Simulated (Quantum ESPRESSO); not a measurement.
# GeF2 (invented, fluorite type): band edges, effective masses and transport

How do electrons and holes move in GeF2 (invented, fluorite type)? Find the band edges, their curvature and the transport coefficients against doping.

Main program and level: Quantum ESPRESSO 7.5; DFT LDA, scalar-relativistic, plane waves, GBRV ultrasoft pseudopotentials.

**1. The structure**

It takes space group Fm-3m (No. 225, cubic). Conventional cell: a = 4.948 Å, b = 4.948 Å, c = 4.948 Å, α = 90.00°, β = 90.00°, γ = 90.00°. Nearest to Ge lie 8 F at 2.14 Å. Nearest to F lie 4 Ge at 2.14 Å. Farther neighbours and most contacts between anions are not listed.

**2. A first look on a coarse mesh**

A coarse mesh with broad smearing shows cheaply whether there is a gap and how far the cell is from rest. The later settings follow from it.

File probe.in:

```
&CONTROL
  calculation = 'scf'
  prefix      = 'x'
  outdir      = './tmp'
  pseudo_dir  = './pseudo'
  tprnfor     = .true.
  tstress     = .true.
  verbosity   = 'high'
/
&SYSTEM
  ibrav       = 0
  nat         = 3
  ntyp        = 2
  ecutwfc     = 45.0
  ecutrho     = 270.0
  occupations = 'smearing'
  smearing    = 'gaussian'
  degauss     = 0.01
/
&ELECTRONS
  conv_thr         = 1.0d-07
  mixing_beta      = 0.7
  electron_maxstep = 100
/
ATOMIC_SPECIES
 Ge     72.6300  Ge.upf
 F      18.9984  F.upf
CELL_PARAMETERS angstrom
     0.000000000    2.473830000    2.473830000
     2.473830000    0.000000000    2.473830000
     2.473830000    2.473830000    0.000000000
ATOMIC_POSITIONS crystal
 Ge     0.000000000   0.000000000   0.000000000
 F      0.250000000   0.250000000   0.250000000
 F      0.750000000   0.750000000   0.750000000
K_POINTS automatic
 6 6 6 0 0 0
```

Command:

```
$ OMP_NUM_THREADS=1 mpirun -n 4 pw.x -nk 4 -in probe.in > probe.out
```

The log of the run:

```text
Program PWSCF v.7.5

     This program is part of the open-source Quantum ESPRESSO suite
     for quantum simulation of materials; please cite
         "P. Giannozzi et al., J. Phys.:Condens. Matter 21 395502 (2009);
         "P. Giannozzi et al., J. Phys.:Condens. Matter 29 465901 (2017);
         "P. Giannozzi et al., J. Chem. Phys. 152 154105 (2020);
     in publications or presentations arising from this work. More details at

     Message from routine setup:
     using ibrav=0 with symmetry is DISCOURAGED, use correct ibrav instead

     G-vector sticks info
     --------------------
     sticks:   dense  smooth     PW     G-vecs:    dense   smooth      PW
     Sum         817     547    163                15353     8363    1459

     Using Slab Decomposition

     bravais-lattice index     =            0
     lattice parameter (alat)  =       6.6113  a.u.
     unit-cell volume          =     204.3319 (a.u.)^3
     number of atoms/cell      =            3
     number of atomic types    =            2
     number of electrons       =        28.00
     number of Kohn-Sham states=           18
     kinetic-energy cutoff     =      45.0000  Ry
     charge density cutoff     =     270.0000  Ry
     scf convergence threshold =      1.0E-07
     mixing beta               =       0.7000
     number of iterations used =            8  plain     mixing
     Exchange-correlation=  SLA  PZ   NOGX NOGC
                           (   1   1   0   0   0   0   0)

     celldm(1)=   6.611252  celldm(2)=   0.000000  celldm(3)=   0.000000
     celldm(4)=   0.000000  celldm(5)=   0.000000  celldm(6)=   0.000000

     crystal axes: (cart. coord. in units of alat)
               a(1) = (   0.000000   0.707107   0.707107 )
               a(2) = (   0.707107   0.000000   0.707107 )
               a(3) = (   0.707107   0.707107   0.000000 )

     reciprocal axes: (cart. coord. in units 2 pi/alat)
               b(1) = ( -0.707107  0.707107  0.707107 )
               b(2) = (  0.707107 -0.707107  0.707107 )
               b(3) = (  0.707107  0.707107 -0.707107 )

     PseudoPot. # 1 for Ge read from file:
     ./pseudo/Ge.upf
     Pseudo is Ultrasoft + core correction, Zval = 14.0
     Using radial grid of  873 points,  6 beta functions with:
                l(1) =   0
                l(2) =   0
                l(3) =   1
                l(4) =   1
                l(5) =   2
                l(6) =   2
     Q(r) pseudized with  8 coefficients,  rinner =    1.400   1.400   1.400
                                                       1.400   1.400

     PseudoPot. # 2 for F  read from file:
     ./pseudo/F.upf
     Pseudo is Ultrasoft, Zval =  7.0
     Using radial grid of  799 points,  4 beta functions with:
                l(1) =   0
                l(2) =   0
                l(3) =   1
                l(4) =   1
     Q(r) pseudized with  8 coefficients,  rinner =    0.950   0.950   0.950

     atomic species   valence    mass     pseudopotential
     Ge               14.00    72.63000     Ge( 1.00)
     F                 7.00    18.99840     F ( 1.00)

     48 Sym. Ops., with inversion, found

                                    s                        frac. trans.

      isym =  1     identity

 cryst.   s( 1) = (     1          0          0      )
                  (     0          1          0      )
                  (     0          0          1      )

 cart.    s( 1) = (  1.0000000 -0.0000000  0.0000000 )
                  ( -0.0000000  1.0000000  0.0000000 )
                  ( -0.0000000  0.0000000  1.0000000 )

      isym =  2     180 deg rotation - cart. axis [0,0,1]

 cryst.   s( 2) = (     0          1         -1      )
                  (     1          0         -1      )
                  (     0          0         -1      )

 cart.    s( 2) = ( -1.0000000  0.0000000  0.0000000 )
                  (  0.0000000 -1.0000000  0.0000000 )
                  (  0.0000000 -0.0000000  1.0000000 )

      isym =  3     180 deg rotation - cart. axis [0,1,0]

 cryst.   s( 3) = (     0         -1          1      )
                  (     0         -1          0      )
                  (     1         -1          0      )

 cart.    s( 3) = ( -1.0000000 -0.0000000 -0.0000000 )
                  (  0.0000000  1.0000000 -0.0000000 )
                  (  0.0000000  0.0000000 -1.0000000 )

      isym =  4     180 deg rotation - cart. axis [1,0,0]

 cryst.   s( 4) = (    -1          0          0      )
                  (    -1          0          1      )
                  (    -1          1          0      )

 cart.    s( 4) = (  1.0000000  0.0000000 -0.0000000 )
                  ( -0.0000000 -1.0000000 -0.0000000 )
                  ( -0.0000000 -0.0000000 -1.0000000 )

      isym =  5     180 deg rotation - cart. axis [1,1,0]

 cryst.   s( 5) = (    -1          0          1      )
[...]
cart.    s( 5) = ( -0.0000000  1.0000000 -0.0000000 )
[...]
isym =  6     180 deg rotation - cart. axis [1,-1,0]

 cryst.   s( 6) = (     0         -1          0      )
[...]
cart.    s( 6) = (  0.0000000 -1.0000000 -0.0000000 )
[...]
isym =  7      90 deg rotation - cart. axis [0,0,-1]

 cryst.   s( 7) = (     0          1          0      )
[...]
cart.    s( 7) = (  0.0000000  1.0000000  0.0000000 )
[...]
isym =  8      90 deg rotation - cart. axis [0,0,1]

 cryst.   s( 8) = (     1          0         -1      )
[...]
cart.    s( 8) = ( -0.0000000 -1.0000000  0.0000000 )
[...]
isym =  9     180 deg rotation - cart. axis [1,0,1]

 cryst.   s( 9) = (    -1          1          0      )
[...]
cart.    s( 9) = (  0.0000000  0.0000000  1.0000000 )
[...]
isym = 10     180 deg rotation - cart. axis [-1,0,1]

 cryst.   s(10) = (     0          0         -1      )
[...]
cart.    s(10) = ( -0.0000000  0.0000000 -1.0000000 )
[...]
isym = 11      90 deg rotation - cart. axis [0,1,0]

 cryst.   s(11) = (     0          0          1      )
[...]
cart.    s(11) = ( -0.0000000 -0.0000000  1.0000000 )
[...]
isym = 12      90 deg rotation - cart. axis [0,-1,0]

 cryst.   s(12) = (     1         -1          0      )
[...]
cart.    s(12) = (  0.0000000 -0.0000000 -1.0000000 )
[...]
isym = 13     180 deg rotation - cart. axis [0,1,1]

[...]
17.0663  23.5618

     occupation numbers
     1.0000   1.0000   1.0000   1.0000   1.0000   1.0000   1.0000   1.0000
     1.0000   1.0000   1.0000   1.0000   1.0000   1.0000   0.0000   0.0000
     0.0000   0.0000

          k = 0.2357 0.0000-0.0000 (  1018 PWs)   bands (ev):

[...]
15.8487  21.9907

     occupation numbers
[...]
0.0000   0.0000

          k = 0.3536 0.1179-0.1179 (  1044 PWs)   bands (ev):

[...]
16.7585  21.0764

     occupation numbers
[...]
0.0000   0.0000

          k =-0.2357-0.4714 0.4714 (  1043 PWs)   bands (ev):

[...]
17.3547  20.4494

     occupation numbers
[...]
0.0000   0.0000

          k =-0.1179-0.3536 0.3536 (  1043 PWs)   bands (ev):

[...]
16.9250  21.0600

     occupation numbers
[...]
k = 0.0000-0.2357 0.2357 (  1041 PWs)   bands (ev):

[...]
occupation numbers
[...]
k = 0.4714 0.0000-0.0000 (  1030 PWs)   bands (ev):

[...]
occupation numbers
[...]
k =-0.1179-0.5893 0.5893 (  1046 PWs)   bands (ev):

[...]
occupation numbers
[...]
k =-0.0000-0.4714 0.4714 (  1035 PWs)   bands (ev):

[...]
occupation numbers
[...]
k =-0.7071 0.0000 0.0000 (  1034 PWs)   bands (ev):

[...]
18.1901  18.1901

     occupation numbers
[...]
0.0000   0.0000

          k =-0.2357-0.4714 0.7071 (  1044 PWs)   bands (ev):

[...]
17.3501  19.6219

     occupation numbers
[...]
0.0000   0.0000

          k =-0.1179-0.3536 0.5893 (  1054 PWs)   bands (ev):

   -14.7416 -14.6122 -13.9240 -13.9166 -13.9019 -13.4157 -13.2731  -0.4014
     1.4400   3.3453   3.3687   5.4717   5.5208  10.1032  15.5038  16.1714
    17.6955  18.9116

     occupation numbers
     1.0000   1.0000   1.0000   1.0000   1.0000   1.0000   1.0000   1.0000
     1.0000   1.0000   1.0000   1.0000   1.0000   1.0000   0.0000   0.0000
     0.0000   0.0000

          k =-0.7071 0.2357 0.0000 (  1040 PWs)   bands (ev):

   -14.7378 -14.6107 -13.9215 -13.9150 -13.8991 -13.5862 -13.0380  -0.7788
     1.2585   2.4852   4.4252   5.7110   5.8467   9.9633  14.8528  16.9924
    17.4887  18.4208

     occupation numbers
     1.0000   1.0000   1.0000   1.0000   1.0000   1.0000   1.0000   1.0000
     1.0000   1.0000   1.0000   1.0000   1.0000   1.0000   0.0000   0.0000
     0.0000   0.0000

     the Fermi energy is    12.0343 ev

!    total energy              =    -310.23000367 Ry
     estimated scf accuracy    <       0.00000002 Ry
     smearing contrib. (-TS)   =      -0.00000000 Ry
     internal energy E=F+TS    =    -310.23000367 Ry

     The total energy is F=E-TS. E is the sum of the following terms:
     one-electron contribution =    -141.49461943 Ry
     hartree contribution      =      96.34113652 Ry
     xc contribution           =     -75.86211362 Ry
     ewald contribution        =    -189.21440713 Ry

     convergence has been achieved in   7 iterations

     Forces acting on atoms (cartesian axes, Ry/au):

     atom    1 type  1   force =     0.00000000    0.00000000    0.00000000
     atom    2 type  2   force =    -0.00000000   -0.00000000    0.00000000
     atom    3 type  2   force =    -0.00000000    0.00000000   -0.00000000
     The non-local contrib.  to forces
     atom    1 type  1   force =     0.00000000    0.00000000    0.00000000
     atom    2 type  2   force =     0.00000000   -0.00000000    0.00000000
     atom    3 type  2   force =    -0.00000000    0.00000000   -0.00000000
     The ionic contribution  to forces
     atom    1 type  1   force =    -0.00000000   -0.00000000   -0.00000000
     atom    2 type  2   force =    -0.00000000    0.00000000   -0.00000000
     atom    3 type  2   force =     0.00000000    0.00000000   -0.00000000
     The local contribution  to forces
     atom    1 type  1   force =     0.00000000   -0.00000000    0.00000000
     atom    2 type  2   force =     0.00000000    0.00000000    0.00000000
     atom    3 type  2   force =     0.00000000    0.00000000    0.00000000
     The core correction contribution to forces
     atom    1 type  1   force =     0.00000000   -0.00000000    0.00000000
     atom    2 type  2   force =     0.00000000    0.00000000    0.00000000
     atom    3 type  2   force =     0.00000000    0.00000000    0.00000000
     The Hubbard contrib.    to forces
     atom    1 type  1   force =     0.00000000    0.00000000    0.00000000
     atom    2 type  2   force =     0.00000000    0.00000000    0.00000000
     atom    3 type  2   force =     0.00000000    0.00000000    0.00000000
     The SCF correction term to forces
     atom    1 type  1   force =    -0.00000000    0.00000000   -0.00000000
     atom    2 type  2   force =     0.00000000   -0.00000000   -0.00000000
     atom    3 type  2   force =     0.00000000    0.00000000   -0.00000000

     Total force =     0.000000     Total SCF correction =     0.000000

     Computing stress (Cartesian axis) and pressure

          total   stress  (Ry/bohr**3)                   (kbar)     P=      458.43
   0.00311635  -0.00000000   0.00000000          458.43       -0.00        0.00
  -0.00000000   0.00311635   0.00000000           -0.00      458.43        0.00
   0.00000000  -0.00000000   0.00311635            0.00       -0.00      458.43

     kinetic stress (kbar)  24841.58      0.00      0.00
                                0.00  24841.58      0.00
                                0.00     -0.00  24841.58

     local   stress (kbar)   5319.39      0.00      0.00
                                0.00   5319.39      0.00
                                0.00      0.00   5319.39

     nonloc. stress (kbar)   3995.62     -0.00      0.00
                               -0.00   3995.62     -0.00
                                0.00     -0.00   3995.62

     hartree stress (kbar)  23119.69      0.00      0.00
                                0.00  23119.69      0.00
                                0.00      0.00  23119.69

     exc-cor stress (kbar)  10477.10      0.00      0.00
                                0.00  10477.10      0.00
                                0.00      0.00  10477.10

     corecor stress (kbar) -21887.77     -0.00      0.00
                               -0.00 -21887.77      0.00
                                0.00      0.00 -21887.77

     ewald   stress (kbar) -45407.17      0.00      0.00
                                0.00 -45407.17      0.00
                                0.00      0.00 -45407.17

     hubbard stress (kbar)      0.00      0.00      0.00
                                0.00      0.00      0.00
                                0.00      0.00      0.00

     DFT-D   stress (kbar)      0.00      0.00      0.00
[...]
XDM     stress (kbar)      0.00      0.00      0.00
[...]
dft-nl  stress (kbar)      0.00      0.00      0.00
                                0.00      0.00      0.00
                                0.00      0.00      0.00

     TS-vdW  stress (kbar)      0.00      0.00      0.00
                                0.00      0.00      0.00
                                0.00      0.00      0.00

     MDB     stress (kbar)      0.00      0.00      0.00
                                0.00      0.00      0.00
                                0.00      0.00      0.00

     3D-RISM stress (kbar)      0.00      0.00      0.00
                                0.00      0.00      0.00
                                0.00      0.00      0.00

     Writing all to output data dir ./tmp/x.save/ :
     XML data file, charge density, pseudopotentials, collected wavefunctions

   JOB DONE.
```

The job ended after 2 s (4 MPI ranks of Arm Neoverse V2, shared host; peak memory 0.06 GiB; 7.7 s of CPU time).

A gap read on the k-mesh alone can miss the band edges.

This step gave:

```
free energy                  : -4220.8942 eV
energy per atom              : -1406.9647 eV
volume per atom              : 10.09 Å³
pressure                     : 45.84 GPa
gap on the ground-state mesh : 3.123 eV
```

The cell starts compressed (45.8 GPa), and the mesh shows a gap of 3.12 eV.

[end of part 1 of 6]

[Launcher and loader lines and one remark on files are left out of these logs.]

[Logs are printed without paths, hosts, clocks, repeated set-up lines and the standing remarks that a program may print on its own settings, such as how far it seeks lower states.]

[Hosts, paths, dates, database ids (printed as entryN), source tags and the programs' standing remarks are cut or masked in the printed files.]
